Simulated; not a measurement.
**What other settings do to the phonons of BeTe (model cell, started as NiAs type)**

Wanted: the effect of changed and faulty phonon settings on BeTe (model cell, started as NiAs type).

Calculated with an electronic-structure code; DFT PBEsol, scalar-relativistic, plane waves, PAW; PAW set soft_1.

This is a report of a sequence of runs, with most program output left out.

The structure was built from a prototype and need not be the compound's stable phase.

## 1. Set-up

It takes space group P6_3/mmc (No. 194, hexagonal). Conventional cell: a = 3.804 Å, b = 3.804 Å, c = 5.971 Å, α = 90.00°, β = 90.00°, γ = 120.00°. Be has 6 Te at 2.66 Å nearest. Te has 6 Be at 2.66 Å nearest. Farther neighbours and most contacts between anions are not listed.

## 2. Zone-centre response

The cell comes from relaxations at this level that are not shown. The zone centre comes first: it holds the modes that light can see, as far as symmetry allows. No field response is asked, since the mesh shows no gap.

input.yaml reads:

```yaml
crystal:
  lattice:
    - [3.8041549245, 3.0095e-06, 0.0]
    - [-1.9020800686, 3.2944932997, 0.0]
    - [0.0, 0.0, 5.9705706209]
  atoms:
    - { symbol: Be, position: [0.0, 0.0, 0.0] }
    - { symbol: Be, position: [0.0, 0.0, 0.5] }
    - { symbol: Te, position: [0.3333333333, 0.6666666667, 0.25] }
    - { symbol: Te, position: [0.6666666667, 0.3333333333, 0.75] }
kpoints:
  mp_grid: { grid: [12, 12, 8] }
hamiltonian:
  xc: pbesol
  pseudopotentials: { kind: paw, paw: { folder: soft_1 }, xc_functional: pbe }
scf:
  occupations: { method: methfessel_paxton, width: 0.2 }
output:
  eigenvalues: true
phonons:
  method: dfpt
```

The run is started by

```console
> dft run input.yaml --threads 4 --pin off --max-ram 10240MiB --backend cpu --events-out ev --progress --plain --runs-dir out
```

It took 65 s on 4 threads of Arm Neoverse V1, shared host; peak memory 1.8 GiB; 4.1 min of CPU time.

Numbers from this step:

| Property | Result |
| --- | --- |
| volume per atom | 18.71 Å³ |
| gap on the k-mesh | 0 eV |
| sum-rule residual before enforcement | 6.31e-5 eV/Å² |
| point group | 6/mmm |
| highest optical mode at the zone centre (no LO-TO term) | 379.4 cm⁻¹ |
| lowest optical zone-centre mode | -177.7 cm⁻¹ |

Patterns of degenerate modes are one choice out of their space. Modes at Γ, with each element's share of the kinetic energy (negative means imaginary):

```
mode  frequency (cm⁻¹)  symmetry  Be %  Te %
   1            -177.7       A2u    93     7
   2               0.0  acoustic     7    93
   3               0.0  acoustic     7    93
   4               0.0  acoustic     7    93
   5              82.8       E2u   100     0
   6              82.8       E2u   100     0
   7             105.3       E2g     0   100
   8             105.3       E2g     0   100
   9             148.8       B1g     0   100
  10             230.4       E1u    93     7
  11             230.4       E1u    93     7
  12             379.4       B2u   100     0
```

Displacements in mode 1 (-177.7 cm⁻¹), the largest set to 1:
```
Be1  0.00  0.00  1.00
Be2  0.00  0.00  1.00
Te3  0.00  0.00 -0.07
Te4  0.00  0.00 -0.07
```

Displacements in mode 12 (379.4 cm⁻¹), the largest set to 1:
```
Be1  0.00  0.00  1.00
Be2  0.00  0.00 -1.00
Te3  0.00  0.00  0.00
Te4  0.00  0.00  0.00
```

Before it was imposed, the acoustic sum rule was missed by 6.3e-5 eV/Å². Small misses are needed for a sound result but don't prove that mesh and cutoff are converged. The lowest optical mode is imaginary, 177.7i cm⁻¹, so the energy falls along it.

## 3. The dispersion

Stability and thermal properties need the whole zone. Linear response on a 3×3×2 q mesh gives force constants as far as a supercell of that size would.

input.yaml: that of step 2 with these lines changed.

```diff
@@ -21 +21,9 @@
   method: dfpt
+  qmesh: [3, 3, 2]
+  temperatures: { t_max: 1000, t_step: 50 }
+  qpath:
+    path:
+      - [[0.0, 0.0, 0.0], [0.5, 0.0, 0.0], [0.33333333, 0.33333333, 0.0], [0.0, 0.0, 0.0], [0.0, 0.0, 0.5], [0.5, 0.0, 0.5], [0.33333333, 0.33333333, 0.5], [0.0, 0.0, 0.5]]
+      - [[0.5, 0.0, 0.5], [0.5, 0.0, 0.0]]
+      - [[0.33333333, 0.33333333, 0.5], [0.33333333, 0.33333333, 0.0]]
+    npoints: 10
```

Wall time 12 min (4 threads); peak memory 4.4 GiB.

This step gave:

- sum-rule residual before enforcement: 6.52e-5 eV/Å²
- lowest frequency on the path: -177.7 cm⁻¹
- highest frequency on the path or at a solved wavevector: 400 cm⁻¹
- lowest mode on the q mesh (acoustic modes at Γ apart): -177.7 cm⁻¹

Frequencies (cm⁻¹) solved at each irreducible wavevector; negative means imaginary. Frequencies by wavevector, by row:

```
q in reciprocal lattice units  star  mode 1  mode 2  mode 3  mode 4  mode 10  mode 11  mode 12
                        0 0 0     1  -177.7       0       0       0    230.4    230.4    379.4
                     0 0 -0.5     1      38      38      38      38    223.6    314.2    314.2
                   0 0.3333 0     6  -138.4    51.6    55.4      72    213.5      220      378
                0 0.3333 -0.5     6      62      62    83.3    83.3    207.9    281.1    281.1
              0.3333 0.3333 0     2  -115.5   -71.5    94.6    94.6    229.5    254.1    254.1
           0.3333 0.3333 -0.5     2   -58.2   -58.2    60.5    60.5    196.9    331.2    331.2
```

Symmetry leaves 6 wavevectors to solve. The lowest mode among them, the acoustic zeros apart, lies at Γ and is imaginary, 177.7i cm⁻¹, so the energy falls along it.

## 4. Test: a typed displacement of 0.3 Å

The change under test: a typed displacement of 0.3 Å. A short step drowns in force noise and a long one picks up anharmonic terms. Against the base run the input also has finite displacements, to which this key belongs, in place of linear response, in the unit cell and a cap on SCF iterations.

input.yaml, the sections that differ from step 3:

```yaml
scf:
  occupations: { method: methfessel_paxton, width: 0.2 }
  max_iter: 90
phonons:
  method: fd
  supercell: [1, 1, 1]
  amplitude: 0.3
# crystal, kpoints, hamiltonian, output: as in step 3
```

Elapsed: 2.4 min, on 4 threads; peak memory 0.84 GiB; 9.3 min of CPU time.

Numbers from this step:

| Item | Value |
| --- | --- |
| sum-rule residual before enforcement | 9.09e-4 eV/Å² |
| lowest optical zone-centre mode | -177.6 cm⁻¹ |

Patterns of degenerate modes are one choice out of their space. Modes at Γ, with each element's share of the kinetic energy (negative means imaginary):

```
mode  frequency (cm⁻¹)  symmetry  Be %  Te %
   1            -177.6       A2u    93     7
   2               0.0  acoustic     7    93
   3               0.0  acoustic     7    93
   4               0.0  acoustic     7    93
   5              82.9       E2u   100     0
   6              82.9       E2u   100     0
   7             105.3       E2g     0   100
   8             105.3       E2g     0   100
   9             148.8       B1g     0   100
  10             230.4       E1u    93     7
  11             230.4       E1u    93     7
  12             379.4       B2u   100     0
```

With finite displacements and a typed displacement of 0.3 Å in place of linear response, the modes at Γ move by up to 0.1 cm⁻¹. The program judged the typed step too long and went on with 0.009375 Å, as its log says.

## 5. Test: response accuracy low

The change under test: response accuracy low. The key sets when the response loops end. Against the base run the input also has a 2×2×2 q mesh.

input.yaml, the sections that differ from step 4:

```yaml
scf:
  occupations: { method: methfessel_paxton, width: 0.2 }
phonons:
  method: dfpt
  qmesh: [2, 2, 2]
  temperatures: { t_max: 1000, t_step: 50 }
  qpath:
    path:
      - [[0.0, 0.0, 0.0], [0.5, 0.0, 0.0], [0.33333333, 0.33333333, 0.0], [0.0, 0.0, 0.0], [0.0, 0.0, 0.5], [0.5, 0.0, 0.5], [0.33333333, 0.33333333, 0.5], [0.0, 0.0, 0.5]]
      - [[0.5, 0.0, 0.5], [0.5, 0.0, 0.0]]
      - [[0.33333333, 0.33333333, 0.5], [0.33333333, 0.33333333, 0.0]]
    npoints: 10
  response_accuracy: low
# crystal, kpoints, hamiltonian, output: as in step 4
```

It took 4 min on 4 threads; peak memory 2.4 GiB.

The run was cut off at the time limit after its SCF cycle had converged; no result of it is taken.

The program's message: “Warning:”

## 6. Test: SCF threshold 1e-07 eV

The change under test: SCF threshold 1e-07 eV. Left out, the threshold of a response run is 1e-10 eV or tighter, since second derivatives need a tighter ground state than energies do; the typed value is looser. Against the base run the input also has a 2×2×2 q mesh.

input.yaml: that of step 5 with these lines changed.

```diff
@@ -17,2 +17,3 @@
   occupations: { method: methfessel_paxton, width: 0.2 }
+  convergence: { dr2_threshold: 1.0e-07 }
 output:
@@ -29,2 +30 @@
     npoints: 10
-  response_accuracy: low
```

It took 4 min on 4 threads; peak memory 2.4 GiB.

The run was cut off at the time limit after its SCF cycle had converged; no result of it is taken.

The program's message: “Warning:”

## 7. Outcome

```
highest optical mode at the zone centre (no LO-TO term), base                          : 379 cm⁻¹
lowest optical zone-centre mode, base                                                  : -178 cm⁻¹
highest optical mode at the zone centre (no LO-TO term), a typed displacement of 0.3 Å : 379 cm⁻¹
lowest optical zone-centre mode, a typed displacement of 0.3 Å                         : -178 cm⁻¹
```

In words: With finite displacements and a typed displacement of 0.3 Å in place of linear response, the modes at Γ move by up to 0.1 cm⁻¹. The program judged the typed step too long and went on with 0.009375 Å, as its log says. With response accuracy low the run was stopped at its time limit after 240 s, which says nothing on the setting. With SCF threshold 1e-07 eV the run was stopped at its time limit after 240 s, which says nothing on the setting. The base run itself has imaginary modes: it ran to its end, but the structure is not a minimum. With no gap, or one that is small against the smearing, the frequencies hang on the k mesh and the smearing, most of all near Kohn anomalies. Spin-orbit coupling is left out, which can matter for the heavy elements here. The PAW files were made for PBE and serve the other functionals too. A phonon run warned that its eigensolver left some bands unconverged in a pass. The starting cell was built on a prototype and not taken from a measurement, so the phase need not exist. These are harmonic frequencies at zero temperature: anharmonic shifts, linewidths and thermal expansion are left out.

[Logs are printed without paths, hosts, clocks, repeated set-up lines and the standing remarks that a program may print on its own settings, such as how far it seeks lower states.]

[Hosts, paths, dates, database ids (printed as entryN), source tags and the programs' standing remarks are cut or masked in the printed files.]
